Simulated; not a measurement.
## What other settings do to the phonons of As4C3 (built on the sites of a database entry of C3N4)

Wanted: the effect of changed and faulty phonon settings on As4C3 (built on the sites of a database entry of C3N4).

Main program and level: unnamed code; DFT PBEsol, scalar-relativistic, plane waves, PAW.

The structure was built from a prototype and need not be the compound's stable phase.

## (1) The structure

Symmetry: P-43m, No. 215, cubic system. Conventional cell: a = 4.539 Å, b = 4.539 Å, c = 4.539 Å, α = 90.00°, β = 90.00°, γ = 90.00°. Nearest to C lie 4 As at 2.03 Å. As has 3 C at 2.03 Å nearest. Farther neighbours are not listed.

Structure file:

```cif
data_structure
_symmetry_space_group_name_H-M 'P 1'
_symmetry_Int_Tables_number 1
_cell_length_a 4.5390
_cell_length_b 4.5390
_cell_length_c 4.5390
_cell_angle_alpha 90.000
_cell_angle_beta 90.000
_cell_angle_gamma 90.000
_cell_volume 93.52
loop_
_atom_site_label
_atom_site_type_symbol
_atom_site_fract_x
_atom_site_fract_y
_atom_site_fract_z
_atom_site_occupancy
C1 C 0.00000 0.00000 0.50000 1
C2 C 0.50000 0.00000 0.00000 1
C3 C 0.00000 0.50000 0.00000 1
As4 As 0.27268 0.27268 0.72732 1
As5 As 0.72732 0.72732 0.72732 1
As6 As 0.27268 0.72732 0.27268 1
As7 As 0.72732 0.27268 0.27268 1
```

## (2) Modes at Γ

The cell comes from relaxations at this level that are not shown. The zone centre comes first: it holds the modes that light can see, as far as symmetry allows. No field response is asked, since the mesh shows no gap.

input.yaml reads:

```yaml
crystal:
  lattice:
    - [4.5390241658, 0.0, 0.0]
    - [0.0, 4.5390241658, 0.0]
    - [0.0, 0.0, 4.5390241658]
  atoms:
    - { symbol: C, position: [0.0, 0.0, 0.5] }
    - { symbol: C, position: [0.5, 0.0, 0.0] }
    - { symbol: C, position: [0.0, 0.5, 0.0] }
    - { symbol: As, position: [0.2726769789, 0.2726769789, 0.7273230211] }
    - { symbol: As, position: [0.7273230211, 0.7273230211, 0.7273230211] }
    - { symbol: As, position: [0.2726769789, 0.7273230211, 0.2726769789] }
    - { symbol: As, position: [0.7273230211, 0.2726769789, 0.2726769789] }
kpoints:
  mp_grid: { grid: [8, 8, 8] }
hamiltonian:
  xc: pbesol
scf:
  occupations: { method: methfessel_paxton, width: 0.2 }
output:
  eigenvalues: true
phonons:
  method: dfpt
```

Started as:

```bash
$ dft run input.yaml --threads 8 --pin off --max-ram 14336MiB --backend cpu --events-out ev --progress --plain --runs-dir out
```

Numbers of over 12 decimals in the logs are rounded to 6 here.

The program printed:

```text
Engine: dft, x86_64-unknown-linux-gnu
Pseudopotentials: kind: paw
Pseudopotential: C, paw, valence charge 4, recommended cutoff 420 eV (normal), C.paw
Pseudopotential: As, paw, valence charge 15, recommended cutoff 420 eV (normal), As.paw
Functional definition: PBEsol
  exchange = pbesol_x
  correlation = pbesol_c
Crystal: 7 atoms, lattice volume = 93.516 Å³
Basis set: ecut = 420 eV, 1839 PW (Γ), exchange–correlation on 64×64×64 points (8 copies of the dense FFT grid, shifted against one another)
Bands: 44, of which v1, the nominal top of the filled ones, is band 36 counted from 1 (35 counted from 0)
Symmetry: 24 space group operations
k-points: 260 of 512 (irreducible under 1 space group operation, time reversal used)
Non-local potential: C, projectors of the file, l = 0: 2, l = 1: 2, l = 2: 1
Non-local potential: As, projectors of the file, l = 0: 2, l = 1: 2, l = 2: 3, l = 3: 1
PAW form: soft (Blöchl's): semilocal exchange-correlation on the pseudo side does not see the compensation charge
PAW frozen core: C, regenerated for the run's functional, and the local potential with it (the file was generated under x = pbe(κ = 0.804, μ = 0.219515), c = pbe(β = 0.066725))
PAW frozen core: As, regenerated for the run's functional, and the local potential with it (the file was generated under x = pbe(κ = 0.804, μ = 0.219515), c = pbe(β = 0.066725))
PAW one-centre angular grid: C, 110 points (default); XC on 64 Gauss nodes
PAW one-centre angular grid: As, 590 points (default); XC on 64 Gauss nodes
Initial density: superposition of atomic densities (neutral atoms: chi_scale 0, normalization atom), corrected by the library's trained network
Initial wavefunctions: pseudopotential atomic-orbital guess
Functional: x = pbesol(κ = 0.804, μ = 0.123457), c = pbesol(β = 0.046)
SCF iter   1: F=—  HF=-19986.478586 eV  |F-HF|=—  |Δ(HF+E_count)|=         —  Δρ=8.85e-3  dr2=1.01e-1  ethr=1.77e-3  ⟨swp⟩=5.2  Hψ=41056  notcnv=0
preconditioner: auto → Resta (q_TF=auto, 2.612 Å⁻¹)  ε∞=5.0  [insulator: Δε(μ)=0.165 eV  Ē_g=10.858 eV  σ=0.200 eV  W_gap=0.52  n_scr=26 (ndim 8)  ℏωp=21.7 eV  f_vac=0.000  D(μ)=1.13/eV (n_scr^D=6)  ε∞_Penn≈5.0]
SCF iter   2: F=—  HF=-19986.453954 eV  |F-HF|=—  |Δ(HF+E_count)|=   2.46e-2  S|Δr|=    0.00e0  Δρ=3.35e-3  dr2=1.06e-2  ethr=1.40e-4  ⟨swp⟩=1.9  Hψ=14164  notcnv=0
preconditioner: auto → Kerker (q_TF=auto, 2.612 Å⁻¹)  [metal: Δε(μ)=0.031 eV  Ē_g=10.863 eV  σ=0.200 eV  W_gap=0.13  n_scr=26 (ndim 8)  ℏωp=21.7 eV  f_vac=0.000  D(μ)=1.11/eV (n_scr^D=6)]
SCF iter   3: F=—  HF=-19986.452055 eV  |F-HF|=—  |Δ(HF+E_count)|=   1.90e-3  S|Δr|=    0.00e0  Δρ=1.51e-3  dr2=2.44e-3  ethr=1.47e-5  ⟨swp⟩=2.9  Hψ=20754  notcnv=0
SCF iter   4: F=—  HF=-19986.451699 eV  |F-HF|=—  |Δ(HF+E_count)|=   3.57e-4  S|Δr|=    0.00e0  Δρ=4.56e-4  dr2=2.96e-4  ethr=3.39e-6  ⟨swp⟩=2.0  Hψ=18944  notcnv=0
SCF iter   5: F=—  HF=-19986.451526 eV  |F-HF|=—  |Δ(HF+E_count)|=   1.73e-4  S|Δr|=    0.00e0  Δρ=2.08e-4  dr2=3.60e-5  ethr=4.12e-7  ⟨swp⟩=2.0  Hψ=20299  notcnv=0
SCF iter   6: F=—  HF=-19986.451523 eV  |F-HF|=—  |Δ(HF+E_count)|=   2.74e-6  S|Δr|=    0.00e0  Δρ=4.65e-5  dr2=2.76e-6  ethr=5.00e-8  ⟨swp⟩=2.9  Hψ=19540  notcnv=0
SCF iter   7: F=—  HF=-19986.451520 eV  |F-HF|=—  |Δ(HF+E_count)|=   2.55e-6  S|Δr|=    0.00e0  Δρ=1.47e-5  dr2=3.55e-7  ethr=3.84e-9  ⟨swp⟩=2.9  Hψ=20134  notcnv=0
SCF iter   8: F=—  HF=-19986.451520 eV  |F-HF|=—  |Δ(HF+E_count)|=   1.26e-8  S|Δr|=    0.00e0  Δρ=3.71e-6  dr2=1.96e-8  ethr=4.93e-10  ⟨swp⟩=2.0  Hψ=15050  notcnv=0
SCF iter   9: F=—  HF=-19986.451520 eV  |F-HF|=—  |Δ(HF+E_count)|=   1.08e-9  S|Δr|=    0.00e0  Δρ=7.24e-7  dr2=5.98e-10  ethr=2.73e-11  ⟨swp⟩=3.0  Hψ=20490  notcnv=0
SCF iter  10: F=—  HF=-19986.451520 eV  |F-HF|=—  |Δ(HF+E_count)|=  5.82e-11  S|Δr|=    0.00e0  Δρ=2.18e-7  dr2=5.05e-11  ethr=1.00e-12  ⟨swp⟩=2.0  Hψ=20299  notcnv=0
SCF iter  11: F=-19986.451520 eV  HF=-19986.451520 eV  |F-HF|=3.64e-12  |Δ(HF+E_count)|=  3.64e-12  S|Δr|=    0.00e0  Δρ=4.50e-8  dr2=2.99e-12  ethr=1.00e-12  ⟨swp⟩=9.3  Hψ=55237  notcnv=0
SCF 1 converged in 11 iterations: F = -19986.451520 eV  dr2 = 2.99e-12
  greatest PAW one-centre occupation: 0.999 electrons in one spin orbital (limit 2), on the As atom at site 6 (counted from 0), in its partial waves of l = 2
DFPT response loops at Γ: preconditioner auto → Kerker (q_TF=auto, 2.612 Å⁻¹) (partly filled bands, converged f_vac=0.000); β = 1.00, the filter's whole step (`scf.mixing.beta` (0.50) is not read by the response loops under this deck's `scf.mixing.preconditioner`; to damp them name `kerker` or `kerker_dos`, under which they read `scf.mixing.beta`, and type it under 1.00, their step now; both keys bind the ground state too); Broyden in place of MSR1
SCF converged after 11 iterations
Stability not checked: this state was not tested for a lower state beside it, because cold or Methfessel-Paxton smearing, or corrected tetrahedra, fill the levels in a way that the test cannot read (fill_not_monotonic; see scf.lower_state_search)
Free energy (F): -19986.451520 eV
Harris-Foulkes:  -19986.451520 eV  (|F-HF|=3.64e-12)
Internal energy: -19986.452570 eV  (E = F + TS)
E sigma→0 (E₀):  -19986.451783 eV
Entropy (-TS):   0.001049 eV (0.150 meV/atom)
Fermi energy:    12.540835 eV
Step filling:    the computed levels leave a gap of 0.0000 eV = 0.0 smearing widths at the electron count; against every level under it full and every level over it empty, smearing changes F+E_penalty+E_count by -1.748 meV and its σ→0 estimate by -2.010 meV
--- Per-component energies (eV) ---
  E_band       = -773.977275
  E_kinetic    = 674.774449
  E_local      = -6338.013154  (includes V_loc(G=0)·N_el)
  E_nonlocal   = -2587.518377
  E_hartree    = 3536.154381
  E_xc         = -458.141701
  E_vxc        = -495.549033  (∫ρ·V_xc dr)
  E_paw        = -7459.969074  (= ΣΔE_a)
  E_vpaw       = 900.020079  (= ΣTr[D̂ρ^β])
  E_aug_tail   = 0.000051  (compensation charges beyond the density's cutoff)
  E_ewald      = -7357.668162
  E_core_change = 3.929016  (= ΣΔE_core)
  E_smearing   = 0.001049  (= −TS)
  E_closure    = 0.000000  (closes the sum)
  Σ components = -19986.451520   (vs F -19986.451520, Δ=0.00e0)
--- Band table (eV; the first three rows and the last of 260) ---
  k-point 0: bands = [... 32 lower, 9.0583, 11.7916, 11.7916, 12.7080, 12.7080, 12.7080, 14.2948, 14.8089, ... 4 higher]
  k-point 1: bands = [... 32 lower, 8.9547, 11.8943, 12.2952, 12.5064, 12.5095, 12.5095, 14.3615, 15.0285, ... 4 higher]
  k-point 2: bands = [... 32 lower, 8.8685, 11.1975, 11.9187, 11.9187, 12.7166, 13.5086, 14.7612, 15.2033, ... 4 higher]
  k-point 259: bands = [... 32 lower, 10.1583, 12.7484, 12.7484, 12.7484, 13.7390, 13.7390, 13.7390, 16.3714, ... 4 higher]
--- Phonons (Γ-DFPT): 3 representative perturbations + reference, on 260 of 512 k-points (Σ response iterations 11) ---
  k mesh reduced under 1 symmetry operation, with k and −k counted as one. Each operation leaves every solved perturbation unchanged. A smaller set is not used because it would not reduce the number of displacements times k-points to solve
  ASR residual: 7.290e-5 → 0.000e0 eV/Å²; symmetrization residual: 4.961e-6 eV/Å²
  ASR residual per site (eV/Å²): 7.29e-5 7.29e-5 7.29e-5 3.18e-5 3.18e-5 3.18e-5 3.18e-5
  Γ frequencies (cm⁻¹): 0.00 0.00 0.00 150.91 150.91 150.91 177.17 177.17 177.17 269.30 269.30 312.59 500.58 500.58 500.58 518.91 518.91 518.91 617.99 617.99 617.99
  non-analytic LO–TO correction: not included (Born effective charges unavailable; polar crystals: no LO–TO splitting at Γ)
```

Elapsed: 63 s, on 8 threads of AMD EPYC 7B13 (Zen 3), shared host; peak memory 3.5 GiB.

Numbers from this step:

```
volume per atom                                         : 13.36 Å³
gap on the k-mesh                                       : 0 eV
sum-rule residual before enforcement                    : 7.29e-5 eV/Å²
point group                                             : -43m
highest optical mode at the zone centre (no LO-TO term) : 618.0 cm⁻¹
lowest optical zone-centre mode                         : 150.9 cm⁻¹
```

Patterns of degenerate modes are one choice out of their space. Modes at Γ, with each element's share of the kinetic energy:

| mode | frequency (cm⁻¹) | symmetry | C % | As % |
| --- | --- | --- | --- | --- |
| 1 | 0.0 | acoustic | 11 | 89 |
| 2 | 0.0 | acoustic | 11 | 89 |
| 3 | 0.0 | acoustic | 11 | 89 |
| 4 | 150.9 | T1 | 10 | 90 |
| 5 | 150.9 | T1 | 10 | 90 |
| 6 | 150.9 | T1 | 10 | 90 |
| 7 | 177.2 | T2 | 1 | 99 |
| 8 | 177.2 | T2 | 1 | 99 |
| 9 | 177.2 | T2 | 1 | 99 |
| 10 | 269.3 | E | 0 | 100 |
| 11 | 269.3 | E | 0 | 100 |
| 12 | 312.6 | A1 | 0 | 100 |
| 13 | 500.6 | T1 | 90 | 10 |
| 14 | 500.6 | T1 | 90 | 10 |
| 15 | 500.6 | T1 | 90 | 10 |
| 16 | 518.9 | T2 | 92 | 8 |
| 17 | 518.9 | T2 | 92 | 8 |
| 18 | 518.9 | T2 | 92 | 8 |
| 19 | 618.0 | T2 | 96 | 4 |
| 20 | 618.0 | T2 | 96 | 4 |
| 21 | 618.0 | T2 | 96 | 4 |

Displacements in mode 5 (150.9 cm⁻¹), the largest set to 1:
```
C1   0.00  0.88  0.00
C2   0.00 -0.88 -0.75
C3   0.00  0.00  0.75
As4  0.08  0.46  0.54
As5  1.00 -0.46 -0.54
As6 -0.08  0.46  0.54
As7 -1.00 -0.46 -0.54
```

Displacements in mode 11 (269.3 cm⁻¹), the largest set to 1:
```
C1   0.00  0.00  0.00
C2   0.00  0.00  0.00
C3   0.00  0.00  0.00
As4 -0.06  1.00  0.94
As5  0.06 -1.00  0.94
As6 -0.06 -1.00 -0.94
As7  0.06  1.00 -0.94
```

Before it was imposed, the acoustic sum rule was missed by 7.3e-5 eV/Å². Small misses are needed for a sound result but don't prove that mesh and cutoff are converged. The lowest optical mode is real, 151 cm⁻¹.

## (3) Response at finite wavevector

Stability and thermal properties need the whole zone. Linear response on a 2×2×2 q mesh gives force constants as far as a supercell of that size would.

input.yaml, as its differences from that of step 2:

```diff
@@ -23 +23,8 @@
   method: dfpt
+  qmesh: [2, 2, 2]
+  temperatures: { t_max: 1000, t_step: 50 }
+  qpath:
+    path:
+      - [[0.0, 0.0, 0.0], [0.0, 0.5, 0.0], [0.5, 0.5, 0.0], [0.0, 0.0, 0.0], [0.5, 0.5, 0.5], [0.0, 0.5, 0.0]]
+      - [[0.5, 0.5, 0.5], [0.5, 0.5, 0.0]]
+    npoints: 10
```

The program printed:

```text
Warning: phonons: the dynamical matrix that this run interpolates holds no multipole term above the dipole-dipole one, and a site of this crystal is no centre of inversion, so its interpolated transverse optical and acoustic branches and sound speeds can stay off near Gamma, and the density of states and the thermodynamics with them. What a run solves at a wave vector of phonons.qpoints, Gamma apart, where the deck admits one, is free of this, and under fd what a larger phonons.supercell samples
[...]
Crystal: 7 atoms, lattice volume = 93.516 Å³
Basis set: ecut = 420 eV, 1839 PW (Γ), exchange–correlation on 64×64×64 points (8 copies of the dense FFT grid, shifted against one another)
Bands: 44, of which v1, the nominal top of the filled ones, is band 36 counted from 1 (35 counted from 0)
Symmetry: 24 space group operations
k-points: 35 of 512 (time reversal used)
[...]
SCF iter   1: F=—  HF=-19986.478596 eV  |F-HF|=—  |Δ(HF+E_count)|=         —  Δρ=8.85e-3  dr2=1.01e-1  ethr=1.77e-3  ⟨swp⟩=5.2  Hψ=5504  notcnv=0
[...]
SCF iter  11: F=-19986.451520 eV  HF=-19986.451520 eV  |F-HF|=0.00e0  |Δ(HF+E_count)|=  7.28e-12  S|Δr|=    0.00e0  Δρ=4.45e-8  dr2=2.93e-12  ethr=1.00e-12  ⟨swp⟩=9.2  Hψ=7354  notcnv=0
SCF 1 converged in 11 iterations: F = -19986.451520 eV  dr2 = 2.93e-12
[...]
iter 1 solved again at ethr=6.84e-8 eV; its pass at ethr=3.10e-3 eV (dr2=4.92e-5 eV) is discarded
SCF iter   1: F=—  HF=-19986.451522 eV  |F-HF|=—  |Δ(HF+E_count)|=         —  Δρ=5.69e-7  dr2=3.22e-10  ethr=6.84e-8  ⟨swp⟩=2.8  Hψ=8829  notcnv=0
eigensolver tolerance schedule: the retry pair's looser diagonalisation over-reported the residual by 153035.42 of it (diagonalisation noise at an unbounded share of the residual, at the tolerance the schedule requests for it); recorded, not acted on — ethr = c·dr2/N_el stays at c = 1.0e-1
[...]
SCF iter   2: F=—  HF=-19986.451520 eV  |F-HF|=—  |Δ(HF+E_count)|=   1.99e-6  S|Δr|=    0.00e0  Δρ=3.24e-7  dr2=9.79e-11  ethr=1.00e-12  ⟨swp⟩=3.1  Hψ=4059  notcnv=0
[...]
SCF iter   4: F=-19986.451520 eV  HF=-19986.451520 eV  |F-HF|=3.64e-12  |Δ(HF+E_count)|=  1.82e-11  S|Δr|=    0.00e0  Δρ=6.86e-8  dr2=3.60e-12  ethr=1.00e-12  ⟨swp⟩=2.3  Hψ=3560  notcnv=0
SCF 2 converged in 4 iterations: F = -19986.451520 eV  dr2 = 3.60e-12
[...]
phonons: the bands overlap, so this run is a metal and interpolates without the dipole-dipole term. If the crystal is really an insulator or semiconductor, its LO-TO splitting is missing
NSCF: frozen V_eff on 35 k-points
[...]
DFPT response loops at q = (0, 0, 0) (fractional): preconditioner auto → Kerker (q_TF=auto, 2.612 Å⁻¹) (partly filled bands, converged f_vac=0.000); β = 1.00, the filter's whole step (`scf.mixing.beta` (0.50) is not read by the response loops under this deck's `scf.mixing.preconditioner`; to damp them name `kerker` or `kerker_dos`, under which they read `scf.mixing.beta`, and type it under 1.00, their step now; both keys bind the ground state too); Broyden in place of MSR1
[...]
SCF converged after 11 iterations
[...]
Free energy (F): -19986.451520 eV
[...]
Internal energy: -19986.452570 eV  (E = F + TS)
E sigma→0 (E₀):  -19986.451783 eV
Entropy (-TS):   0.001049 eV (0.150 meV/atom)
Fermi energy:    12.540835 eV
[...]
--- Band table (eV; the first three rows and the last of 35) ---
  k-point 0: bands = [... 32 lower, 9.0583, 11.7916, 11.7916, 12.7080, 12.7080, 12.7080, 14.2948, 14.8089, ... 4 higher]
  k-point 1: bands = [... 32 lower, 8.9547, 11.8943, 12.2952, 12.5064, 12.5095, 12.5095, 14.3615, 15.0285, ... 4 higher]
  k-point 2: bands = [... 32 lower, 8.8685, 11.1975, 11.9187, 11.9187, 12.7166, 13.5086, 14.7612, 15.2033, ... 4 higher]
  k-point 34: bands = [... 32 lower, 10.1583, 12.7484, 12.7484, 12.7484, 13.7390, 13.7390, 13.7390, 16.3714, ... 4 higher]
--- Phonons (Γ-DFPT): 3 representative perturbations + reference (Σ response iterations 12) ---
  ASR residual: 2.741e-5 → 0.000e0 eV/Å²; symmetrization residual: 3.073e-7 eV/Å²
  ASR residual per site (eV/Å²): 2.74e-5 2.74e-5 2.74e-5 1.41e-5 1.41e-5 1.41e-5 1.41e-5
[...]
--- Phonons (arbitrary-q DFPT): 4 irreducible q on the 2×2×2 mesh ---
  q = [0.0000, 0.0000, 0.0000] (star 1, of the zone-centre solve; hermiticity 4.63e-8, symmetrization 5.52e-12): -0.00 -0.00 0.00 150.91 150.91 150.91 177.17 177.17 177.17 269.30 269.30 312.60 500.58 500.58 500.58 518.91 518.91 518.91 617.99 617.99 617.99
  q = [0.0000, 0.0000, -0.5000] (star 3, 7 solved perturbations in 985 linear systems a pass and spin channel, the states on 260 of 512 k-point pairs; hermiticity 2.79e-6, symmetrization 2.28e-7): 120.62 120.62 126.49 126.49 182.35 193.69 193.69 212.30 223.80 237.58 239.56 244.79 510.85 510.85 534.53 560.23 576.98 576.98 622.49 622.49 649.45
[...]
sum rule: each row above includes the acoustic sum rule's correction from the zone centre's row sums; it moved no ω² by more than (0.79 cm⁻¹)²
  mesh force constants: q→R imaginary residual 7.57e-18; ASR residual 2.741e-5 → 0.000e0 eV/Å²; symmetrization residual 1.599e-14 eV/Å²
  interpolated dispersion: 62 rows × 21 modes
  density of states and harmonic sums: on the 14×14×14 q-mesh, interpolated from the force constants of a 2×2×2 supercell (no non-analytic term)
  largest difference from the sums on the solved wave vectors: F 7.09e-2 eV, S 1.03e-4 and C_V 3.22e-5 eV/K
  zero-point energy: 0.453360 eV/cell   skipped modes (ω ≤ 0): 3   left out of the sums: 5.21e-5 of the cell's modes: C_V's classical limit lies that fraction below 3 k_B per atom; for a crystal, a wire or a layer, F and S can be off by more, and a phonons.interpolated_qmesh denser along its periods is the remedy for the sampling
```

It took 2.7 min on 8 threads; peak memory 2.9 GiB; 19 min of CPU time.

This step gave:

| Property | Result |
| --- | --- |
| sum-rule residual before enforcement | 2.74e-5 eV/Å² |
| lowest frequency on the path | 0 cm⁻¹ |
| highest frequency on the path or at a solved wavevector | 649.5 cm⁻¹ |
| mean frequency | 348.2 cm⁻¹ |
| Debye temperature (second moment) | 745 K |
| logarithmic mean frequency | 288.1 cm⁻¹ |
| lowest mode on the q mesh (acoustic modes at Γ apart) | 77.07 cm⁻¹ |
| zero-point energy per atom | 64.77 meV |
| heat capacity at 300 K | 19.26 J/(mol atoms K) |
| vibrational entropy at 300 K | 20.17 J/(mol atoms K) |
| edges of the widest gap between branches, on path and mesh | 312.6, 494.6 cm⁻¹ |

Frequencies (cm⁻¹) solved at each irreducible wavevector; negative means imaginary. Frequencies by wavevector, by row:

| q in reciprocal lattice units | star | mode 1 | mode 2 | mode 3 | mode 4 | mode 19 | mode 20 | mode 21 |
| --- | --- | --- | --- | --- | --- | --- | --- | --- |
| 0 0 0 | 1 | 0 | 0 | 0 | 150.9 | 618 | 618 | 618 |
| 0 0 -0.5 | 3 | 120.6 | 120.6 | 126.5 | 126.5 | 622.5 | 622.5 | 649.5 |
| 0 -0.5 -0.5 | 3 | 131.5 | 131.5 | 145.8 | 163.3 | 612.1 | 612.1 | 631.7 |
| -0.5 -0.5 -0.5 | 1 | 77.1 | 77.1 | 77.1 | 131.8 | 592.6 | 592.6 | 611.2 |

Symmetry leaves 4 wavevectors to solve. The lowest mode among them, the acoustic zeros apart, lies at q = (-0.5, -0.5, -0.5) and is real, 77.1 cm⁻¹.

(Part 1 of 2 ends here.)

[Logs are printed without paths, hosts, clocks, repeated set-up lines and the standing remarks that a program may print on its own settings, such as how far it seeks lower states.]

[Hosts, paths, dates, database ids (printed as entryN), source tags and the programs' standing remarks are cut or masked in the printed files.]
